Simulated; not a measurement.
# Random alloy of the monoclinic HfO2-TiO2 line, x = 0.1875 (96 atoms), relaxed: mesh and functional compared

Which bonds does the relaxation leave, and how do the Kohn-Sham gap, forces and pressure change with k-mesh and functional?

Calculated with an electronic-structure code: Kohn-Sham DFT, PBE, PAW (set soft_2), plane waves; cutoff 420 eV, k-mesh 2×2×2, fermi-dirac smearing of 0.025 eV.

**The cell**

The cell holds 96 atoms: 26 Hf, 6 Ti and 64 O. Cell: a = 10.183 Å, b = 10.282 Å, c = 10.540 Å, α = 90.0°, β = 99.6°, γ = 90.0°. It derives from HfO2 (monoclinic HfO2-TiO2) and TiO2, repeated 2×2×2. Monoclinic HfO2-TiO2: 96 atoms, 6 of 32 Hf sites given to Ti at random, cell and internal coordinates interpolated linearly between the end members (Vegard's rule); not relaxed, displaced by a Gaussian of 0.02 Å. Lattice constants are starting values near those of PBE.

Cell and atoms were relaxed with PBE. The walk converged after 8 steps by the program's count, with a largest force component of 0.00761 eV/Å; it began at an r.m.s. force component of 0.62 eV/Å. The edges went from 10.183, 10.282, 10.540 to 10.221, 10.322, 10.664 Å, and the volume from 11.335 to 11.553 Å³ an atom (+1.9 %).

The input of the reference single point:

```yaml
crystal:
  lattice:
    - [10.22127, -0.01432, -0.01354]
    - [-0.01446, 10.32168, 0.00291]
    - [-1.7781, 0.00541, 10.51476]
  atoms:
    - { symbol: Hf, position: [0.13868, 0.01712, 0.10804] }
    - { symbol: Hf, position: [0.36608, 0.26802, 0.14628] }
    - { symbol: Ti, position: [0.37076, 0.46768, 0.39172] }
    - { symbol: Hf, position: [0.14599, 0.22932, 0.35891] }
    [... 90 atom lines left out ...]
    - { symbol: O, position: [0.77469, 0.62461, 0.76136] }
    - { symbol: O, position: [0.72307, 0.87162, 0.98841] }
kpoints:
  mp_grid: { grid: [2, 2, 2] }
hamiltonian:
  xc: pbe
scf:
  occupations: { method: fermi_dirac, width: 0.025 }
output:
  forces: true
  stress: true
  populations: true
  dos:
    method: { smearing: { sigma: 0.08 } }
    de: 0.05
    projected: { site_lists: { Hf: [Hf], O: [O], Ti: [Ti] } }
  eigenvalues: true
  write_density: true
  write_potential: true
  volumetric_format: npy
```

**Bonds after relaxation**

Bonds by pair of elements; cutoffs follow the first minimum of g(r), held within bounds set by covalent radii, and pairs that aren't listed don't count as bonded:

| pair A-B | cutoff (Å) | bonds | mean length (Å) | spread (Å) | shortest (Å) | B about A | A about B |
| --- | --- | --- | --- | --- | --- | --- | --- |
| O-Hf | 2.82 | 182 | 2.16 | 0.087 | 2.02 | 2.84 | 7 |
| O-Ti | 2.93 | 42 | 2.11 | 0.192 | 1.84 | 0.656 | 7 |

How many atoms have how many bonded neighbours:

```
element  mean   3   4   7
     Hf     7   0   0  26
      O   3.5  32  32   0
     Ti     7   0   0   6
```

**Levels of theory**

Single points at the relaxed geometry:

| functional | k-mesh | Kohn-Sham gap (eV) | pressure (GPa) | r.m.s. force component (eV/Å) | SCF cycles | time |
| --- | --- | --- | --- | --- | --- | --- |
| PBE | 2×2×2 | 2.573 | 0.00 | 0.002 | 11 | 9.8 s |
| PBE | 3×3×3 | 2.573 | 0.00 | 0.002 | 11 | 17 s |
| PBE | 1×1×1 | 2.576 | 0.03 | 0.008 | 11 | 4.2 s |
| HSE06 | 1×1×1 | 4.116 | -5.98 | 0.111 | 28 | 53 s |
| r2SCAN | 2×2×2 | 2.910 | -5.51 | 0.045 | 11 | 13 s |
| PBEsol | 2×2×2 | 2.553 | -7.14 | 0.042 | 12 | 13 s |

The gap is that between the highest filled and lowest empty Kohn-Sham level on the run's k-points. Cutoffs: 420 eV for PBE, HSE06 and PBEsol; 500 eV for r2SCAN.

**Findings**

The Kohn-Sham gap is 2.57 eV with PBE on the 2×2×2 mesh and 2.57 eV on 3×3×3. On the 1×1×1 mesh HSE06 changes the gap by +1.54 eV against PBE. Carrying that shift over to the 3×3×3 mesh gives 2.57 + 1.54 = 4.11 eV, an estimate that takes the shift to be alike at all k-points. On the reference's mesh the gap changes with r2SCAN by +0.34 eV and PBEsol by -0.02 eV. Against the reference the pressure changes with r2SCAN by -5.5 GPa and PBEsol by -7.1 GPa; a negative change means a smaller volume than PBE would take. The denser mesh moves the energy by +0.0 meV/atom and the pressure by -0.00 GPa.

Limits: All single points share the geometry relaxed with PBE. One random arrangement of the atoms on their sites. Spin–orbit coupling is left out, which matters for the levels of the heavy elements. In some runs the program notes that the exchange threshold is loose for the stress and the SCF threshold is loose for the stress.

Measured cost of this study's runs, whether or not they are used above (Hf13Ti3O32, 96 atoms), all on 1 × NVIDIA H100 80GB HBM3 with 6 threads of AMD EPYC 7R13 (Zen 3), shared host:

| run | level | k-mesh | cutoff | wall time |
| --- | --- | --- | --- | --- |
| SCF | PBE | 2×2×2 | 420 eV | 5.3 s |
| cell relaxation | PBE | 2×2×2 | 420 eV | 38 s |
| SCF and DOS | PBE | 2×2×2 | 420 eV | 9.8 s |
| SCF and DOS | PBE | 3×3×3 | 420 eV | 17 s |
| SCF and DOS | PBE | 1×1×1 | 420 eV | 4.2 s |
| SCF and DOS | HSE06 | 1×1×1 | 420 eV | 53 s |
| SCF and DOS | r2SCAN | 2×2×2 | 500 eV | 13 s |
| SCF and DOS | PBEsol | 2×2×2 | 420 eV | 13 s |

[Logs are printed without paths, hosts, clocks, repeated set-up lines and the standing remarks that a program may print on its own settings, such as how far it seeks lower states.]

[Hosts, paths, dates, database ids (printed as entryN), source tags and the programs' standing remarks are cut or masked in the printed files.]
